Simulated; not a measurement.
# NH3 on Nb(110), ontop start, 2x2 cell: photoemission fingerprints, part 4 of 4

What would XPS and UPS show for NH3 on Nb(110), ontop start, 2x2 cell?

DFT, PBE, plane-wave PAW, default files, scalar-relativistic.

So far, work function, upper face (eV): step 2 (the clean face) 4.48; step 3 (relaxing the atoms) 2.54.

## 4. Bands by layer (continued)

Regions along c: top from 14.0 to 21.3 Å, middle from 10.4 to 14.0 Å, bottom from 3.5 to 10.4 Å.

States with weight above 0.08 nearest the zero at Γ of the zone, within the window kept, -5.7 to 1.7 eV (levels that the program groups as degenerate share a row):

```
E (eV)  weight, total  weight, top  weight, middle  weight, bottom
 -1.24           0.99         0.24            0.15            0.60
 -0.58           0.77         0.47            0.13            0.16
 -0.55           0.99         0.26            0.20            0.53
 -0.35           0.96         0.11            0.07            0.78
  0.08           0.89         0.13            0.38            0.39
  0.15           0.10         0.02            0.05            0.04
  0.20           0.96         0.05            0.43            0.48
  0.32           0.31         0.12            0.14            0.04
  0.53           0.80         0.18            0.30            0.31
  0.60           0.97         0.10            0.55            0.32
```

The largest force component on a free atom is 0.071 eV/Å, so the geometry isn't quite at rest for these settings. At the Fermi level the DOS is 22.34 states/eV a cell, and on the broadened curves Nb 4d holds 84 % of the total there.

## 5. Z+1 stand-in on atom 5

System of this step: Nb15MoH3N. The cell holds 20 atoms: 3 H, 1 N, 1 Mo and 15 Nb. Its edges and angles: a = 6.620 Å, b = 5.733 Å, c = 24.552 Å, α = 90.0°, β = 90.0°, γ = 54.7°. It derives from Nb. Regions: ad, 4 atoms (3 H and 1 N); L1, 4 atoms (1 Mo and 3 Nb); L2, 4 atoms (4 Nb); L3, 4 atoms (4 Nb); rest, 4 atoms (4 Nb). Vacuum lies along c.

An atom with a screened core hole acts much like the next element, so total energies with that element on different sites give core-level shifts.

The input, input.yaml:

```yaml
crystal:
  lattice:
    - [6.62, 0.0, 0.0]
    - [3.31, 4.6810468915, 0.0]
    - [0.0, 0.0, 24.5515703372]
  atoms:
    - { symbol: H, position: [0.1481497283, -5.85932e-05, 0.7057008051] }
    - { symbol: H, position: [0.8406129146, 0.1778660383, 0.7057157327] }
    - { symbol: H, position: [0.0183822796, 0.8221874225, 0.7057151298] }
    - { symbol: "N", position: [0.0026822211, -1.0148e-06, 0.6915685085] }
    - { symbol: Mo, position: [0.0007620389, 4.86e-07, 0.595574332] }
    - { symbol: Nb, position: [0.5014662077, 1.031e-06, 0.586199046] }
    - { symbol: Nb, position: [0.0011329019, 0.4996445404, 0.5862119783] }
    - { symbol: Nb, position: [0.5007746239, 0.5003595666, 0.5862120879] }
    - { symbol: Nb, position: [0.7527108006, 0.4954351612, 0.4958931915] }
    - { symbol: Nb, position: [0.2481461923, 0.5045646272, 0.4958930588] }
    - { symbol: Nb, position: [0.7486492537, -3.019e-07, 0.4964553111] }
    - { symbol: Nb, position: [0.2523561811, -2.744e-07, 0.4964983692] }
    - { symbol: Nb, position: [0.0, 0.0, 0.400810348] }
    - { symbol: Nb, position: [0.5, 0.0, 0.400810348] }
    - { symbol: Nb, position: [0.0, 0.5, 0.400810348] }
    - { symbol: Nb, position: [0.5, 0.5, 0.400810348] }
    - { symbol: Nb, position: [0.75, 0.5, 0.305479442] }
    - { symbol: Nb, position: [0.25, 0.5, 0.305479442] }
    - { symbol: Nb, position: [0.75, 0.0, 0.305479442] }
    - { symbol: Nb, position: [0.25, 0.0, 0.305479442] }
kpoints:
  mp_grid: { grid: [8, 8, 1] }
scf:
  occupations: { method: fermi_dirac, width: 0.05 }
  n_extra_bands: 18
hamiltonian:
  xc: pbe
  pseudopotentials: { kind: paw }
output:
  forces: true
  write_potential: true
  volumetric_format: []
efield:
  axis: 3
  dipole_correction: true
```

The run is started by

```
$ dft run input.yaml --threads 4 --pin off --max-ram 20480MiB --backend cpu --events-out ev --progress --plain --runs-dir out
```

Numbers of over 12 decimals in the logs are rounded to 6 here.

Output:

```text
[...]
Crystal: 20 atoms, lattice volume = 760.817 Å³
Basis set: ecut = 420 eV, 14875 PW (Γ), exchange–correlation on 90×80×360 points (8 copies of the dense FFT grid, shifted against one another)
Bands: 127, of which v1, the nominal top of the filled ones, is band 109 counted from 1 (108 counted from 0)
Symmetry: 1 space group operations
[...]
k-points: 34 of 64 (time reversal used)
[...]
SCF iter   1: F=—  HF=-73665.574172 eV  |F-HF|=—  |Δ(HF+E_count)|=         —  Δρ=9.33e-3  dr2=1.71e1  ethr=1.77e-3  p=0.323 e·Å  D=7.69e-2 V/Å  ΔV_dip=-1.89 eV  dr2_dipole=5.59e0  V_vac-E_F(+/−)=3.09/4.97 eV  ⟨swp⟩=8.9  Hψ=18100  notcnv=0  defer=12
[...]
SCF iter   9: F=-73665.200758 eV  HF=-73665.200758 eV  |F-HF|=5.46e-9  |Δ(HF+E_count)|=   8.28e-8  Δρ=8.89e-7  dr2=1.80e-8  ethr=4.61e-11  p=0.345 e·Å  D=8.20e-2 V/Å  ΔV_dip=-2.01 eV  dr2_dipole=3.22e-10  V_vac-E_F(+/−)=2.52/4.54 eV  ⟨swp⟩=25.1  Hψ=34600  notcnv=0
[...]
SCF 1 converged in 9 iterations: F = -73665.200758 eV  dr2 = 1.80e-8
[...]
SCF converged after 9 iterations
Free energy (F): -73665.200758 eV
[...]
Internal energy: -73665.016449 eV  (E = F + TS)
E sigma→0 (E₀):  -73665.108603 eV
Entropy (-TS):   -0.184309 eV (-9.215 meV/atom)
Fermi energy:    4.940181 eV
Dipole field:    D = 0.081983 V/Å  (p = 0.344701 e·Å, saw-weighted, corrected)
Work function:   Φ+ = 2.5239 eV   Φ− = 4.5366 eV
[...]
--- Forces (eV/Å), atoms counted from 1 ---
  atom   1  H     -0.02576453     0.00002469    -0.02614872
  atom   2  H      0.01592357    -0.02559190    -0.02449091
  atom   3  H      0.01598377     0.02570607    -0.02451037
  atom   4  N     -0.00847722    -0.00013402    -0.18246759
  atom   5  Mo     0.01393626    -0.00001090    -0.57613091
  atom   6  Nb    -0.00153957    -0.00003835    -0.09618310
  atom   7  Nb    -0.00643368    -0.01482197     0.16620811
  atom   8  Nb    -0.00639285     0.01479541     0.16619365
  atom   9  Nb     0.00323789     0.02064103     0.06841673
  atom  10  Nb     0.00323796    -0.02061442     0.06843465
  atom  11  Nb     0.21747011     0.00002937     0.25230583
  atom  12  Nb    -0.23344055     0.00002585     0.25038449
  atom  13  Nb     0.00092992     0.00000030    -0.35989766
  atom  14  Nb     0.00707817    -0.00000420    -0.62258644
  atom  15  Nb     0.00368686    -0.00284563    -0.42460006
  atom  16  Nb     0.00369630     0.00284040    -0.42459636
  atom  17  Nb    -0.00117702    -0.04771708     0.41697935
  atom  18  Nb    -0.00118150     0.04772026     0.41698052
  atom  19  Nb    -0.05282070    -0.00000364     0.48013895
  atom  20  Nb     0.05204454    -0.00000179     0.47552953
  max |Σ_I F_I| component: 4.03e-5 eV/Å
--- Band table (eV; the first three rows and the last of 34) ---
  k-point 0: bands = [... 105 lower, 5.0941, 5.0994, 5.1353, 5.4622, 5.4700, 6.3292, 6.3775, 6.4334, ... 14 higher]
  k-point 1: bands = [... 105 lower, 5.0865, 5.1182, 5.1525, 5.3598, 5.3858, 5.9313, 5.9867, 6.0669, ... 14 higher]
  k-point 2: bands = [... 105 lower, 4.9538, 5.0046, 5.0059, 5.1872, 5.2413, 5.3477, 5.4403, 5.5396, ... 14 higher]
  k-point 33: bands = [... 105 lower, 4.5117, 4.5746, 4.6068, 4.6552, 4.6880, 4.8662, 5.1294, 5.1441, ... 14 higher]
```

Wall time 2.8 min (4 threads of Arm Neoverse V1, shared host); peak memory 3.7 GiB.

This run has no spin polarisation although its electron count is odd.

Numbers from this step:

```
free energy             : -73665.2008 eV
energy at zero smearing : -73665.1086 eV
smearing term TS        : 0.1843 eV
Fermi energy            : 4.940 eV
```

## 6. Z+1 stand-in on atom 6

System of this step: Nb15MoH3N. The cell holds 20 atoms: 3 H, 1 N, 15 Nb and 1 Mo. Cell: a = 6.620 Å, b = 5.733 Å, c = 24.552 Å, α = 90.0°, β = 90.0°, γ = 54.7°. It derives from Nb. Regions: ad, 4 atoms (3 H and 1 N); L1, 4 atoms (3 Nb and 1 Mo); L2, 4 atoms (4 Nb); L3, 4 atoms (4 Nb); rest, 4 atoms (4 Nb). Vacuum lies along c.

The same swap on atom 6.

input.yaml, as its differences from that of step 5:

```diff
@@ -10,4 +10,4 @@
     - { symbol: "N", position: [0.0026822211, -1.0148e-06, 0.6915685085] }
-    - { symbol: Mo, position: [0.0007620389, 4.86e-07, 0.595574332] }
-    - { symbol: Nb, position: [0.5014662077, 1.031e-06, 0.586199046] }
+    - { symbol: Nb, position: [0.0007620389, 4.86e-07, 0.595574332] }
+    - { symbol: Mo, position: [0.5014662077, 1.031e-06, 0.586199046] }
     - { symbol: Nb, position: [0.0011329019, 0.4996445404, 0.5862119783] }
```

Output:

```text
[...]
Crystal: 20 atoms, lattice volume = 760.817 Å³
Basis set: ecut = 420 eV, 14875 PW (Γ), exchange–correlation on 90×80×360 points (8 copies of the dense FFT grid, shifted against one another)
Bands: 127, of which v1, the nominal top of the filled ones, is band 109 counted from 1 (108 counted from 0)
Symmetry: 1 space group operations
[...]
k-point 0: bands = [... 105 lower, 5.1127, 5.1327, 5.2448, 5.3813, 5.4997, 6.3181, 6.3999, 6.4529, ... 14 higher]
  k-point 1: bands = [... 105 lower, 5.1193, 5.1711, 5.2281, 5.2697, 5.4192, 5.9192, 6.0133, 6.0754, ... 14 higher]
  k-point 2: bands = [... 105 lower, 4.9847, 5.0015, 5.0913, 5.2315, 5.2387, 5.3342, 5.4864, 5.5661, ... 14 higher]
  k-point 33: bands = [... 105 lower, 4.5721, 4.5959, 4.6160, 4.6712, 4.6787, 4.9204, 5.0794, 5.1653, ... 14 higher]
[key lines of the parts left out:]
SCF converged after 9 iterations
Free energy (F): -73665.462521 eV
Fermi energy:    4.959085 eV
Dipole field:    D = 0.084420 V/Å  (p = 0.354945 e·Å, saw-weighted, corrected)
Work function:   Φ+ = 2.4611 eV   Φ− = 4.5336 eV
```

It took 2.8 min on 4 threads; peak memory 3.7 GiB.

This step gave:

```yaml
free_energy: -73665.4625 eV
energy_at_zero_smearing: -73665.3724 eV
smearing_term_ts: 0.1803 eV
fermi_energy: 4.959 eV
```

## 7. Z+1 stand-in on atom 13

System of this step: Nb15MoH3N. The cell holds 20 atoms: 3 H, 1 N, 15 Nb and 1 Mo. Its edges and angles: a = 6.620 Å, b = 5.733 Å, c = 24.552 Å, α = 90.0°, β = 90.0°, γ = 54.7°. It derives from Nb. Regions: ad, 4 atoms (3 H and 1 N); L1, 4 atoms (4 Nb); L2, 4 atoms (4 Nb); L3, 4 atoms (1 Mo and 3 Nb); rest, 4 atoms (4 Nb). Vacuum lies along c.

The same swap on atom 13.

input.yaml, as its differences from that of step 6:

```diff
@@ -11,3 +11,3 @@
     - { symbol: Nb, position: [0.0007620389, 4.86e-07, 0.595574332] }
-    - { symbol: Mo, position: [0.5014662077, 1.031e-06, 0.586199046] }
+    - { symbol: Nb, position: [0.5014662077, 1.031e-06, 0.586199046] }
     - { symbol: Nb, position: [0.0011329019, 0.4996445404, 0.5862119783] }
@@ -18,3 +18,3 @@
     - { symbol: Nb, position: [0.2523561811, -2.744e-07, 0.4964983692] }
-    - { symbol: Nb, position: [0.0, 0.0, 0.400810348] }
+    - { symbol: Mo, position: [0.0, 0.0, 0.400810348] }
     - { symbol: Nb, position: [0.5, 0.0, 0.400810348] }
```

Output:

```text
[...]
Crystal: 20 atoms, lattice volume = 760.817 Å³
Basis set: ecut = 420 eV, 14875 PW (Γ), exchange–correlation on 90×80×360 points (8 copies of the dense FFT grid, shifted against one another)
Bands: 127, of which v1, the nominal top of the filled ones, is band 109 counted from 1 (108 counted from 0)
Symmetry: 1 space group operations
[...]
k-point 0: bands = [... 105 lower, 5.0824, 5.0962, 5.2261, 5.4189, 5.4512, 6.3153, 6.3375, 6.5009, ... 14 higher]
  k-point 1: bands = [... 105 lower, 5.0566, 5.1359, 5.1851, 5.3254, 5.3738, 5.8705, 6.0040, 6.0935, ... 14 higher]
  k-point 2: bands = [... 105 lower, 4.9659, 4.9852, 5.0624, 5.2192, 5.2304, 5.3666, 5.4636, 5.5445, ... 14 higher]
  k-point 33: bands = [... 105 lower, 4.5106, 4.5710, 4.5917, 4.6733, 4.6960, 5.0189, 5.1234, 5.1427, ... 14 higher]
[key lines of the parts left out:]
SCF converged after 9 iterations
Free energy (F): -73665.601178 eV
Fermi energy:    4.943983 eV
Dipole field:    D = 0.080807 V/Å  (p = 0.339758 e·Å, saw-weighted, corrected)
Work function:   Φ+ = 2.5354 eV   Φ− = 4.5192 eV
```

The job ended after 2.9 min (4 threads; peak memory 3.7 GiB).

This step gave:

```yaml
free_energy: -73665.6012 eV
energy_at_zero_smearing: -73665.5117 eV
smearing_term_ts: 0.1789 eV
fermi_energy: 4.944 eV
```

## 8. Shifts from the Z+1 runs

An atom with a screened core hole acts like the next element, so the difference of two such total energies is the shift between the two sites; positive is more bound. Shifts count from the last listed atom of each element.

```csv
atom,region,replaced by,shell meant,free energy (eV),shift (eV)
Nb5,layer 1,Mo,3d,-73665.201,+0.40
Nb6,layer 1,Mo,3d,-73665.463,+0.14
Nb13,layer 3,Mo,3d,-73665.601,+0.00
```

The stand-in's nearest image is 5.7 Å away. The method gives no absolute levels and the same shift for every shell of an atom.

## 9. What came out

| Quantity | Value |
| --- | --- |
| work function | 2.53 eV (other face 4.54 eV) |
| change from the clean face | -1.95 eV |
| Nb 4d centre of the filled part above −10 eV, from the plotted curve, layer 1 | -1.53 eV |
| Nb 4d centre of the filled part above −10 eV, from the plotted curve, layer 3 | -1.69 eV |
| Nb core shifts among the listed atoms, from the last listed one | +0.00 to +0.40 eV |

**Reading.** The Fermi level of NH3 on Nb(110), ontop start, 2x2 cell lies 2.53 eV (other face 4.54 eV) below the vacuum, a change of -1.95 eV from the clean face. Only the strongest levels a point were stored, too few to count surface states. After relaxation N4 stands 2.53 Å above the top layer, bonded to 1 Nb atom at 2.36 Å. The bare lower face differs from the lower face of the clean 1×1 slab by 0.00 eV, a measure of the error from mesh and slab. Core shifts by the Z+1 route: Nb +0.00 to +0.40 eV. Among the sites run, the most bound Nb 3d level is that of Nb5 (layer 1), bonded to 10 Nb and 1 N; the least bound, 0.40 eV shallower, that of Nb13 (layer 3), bonded to 14 Nb. At 21.2 eV the valence spectrum has its highest listed peaks within 10.8 eV at 0.4 eV (Nb 4d), 1.4 eV (Nb 4d) and 2.5 eV (Nb 4d). At 1486.7 eV the valence spectrum has its highest listed peaks within 13 eV at 0.4 eV (Nb 4d), 1.4 eV (Nb 4d) and 2.5 eV (Nb 4d). The shell named is the one with most of the intensity, cross sections included, not always the one with most states there. The run has no spin polarisation and ends without a clear gap; magnetic or distorted states weren't searched for. The window's lower edge cuts through the Nb 4p line, so its counts, centres and shares of the area are artefacts of the cut. The slab's own atoms span 7.1 Å, so bulk bands appear as a few quantum-well levels, and states of the two faces can mix. The program warns of density or levels in the vacuum in some of these runs, so vacuum levels and energy differences can be a little off.

[Logs are printed without paths, hosts, clocks, repeated set-up lines and the standing remarks that a program may print on its own settings, such as how far it seeks lower states.]

[Hosts, paths, dates, database ids (printed as entryN), source tags and the programs' standing remarks are cut or masked in the printed files.]

[Maps of the electrostatic potential energy from the program leave out the sawtooth potential of an applied field or a dipole correction, so their vacuum need not be flat; work functions include it.]
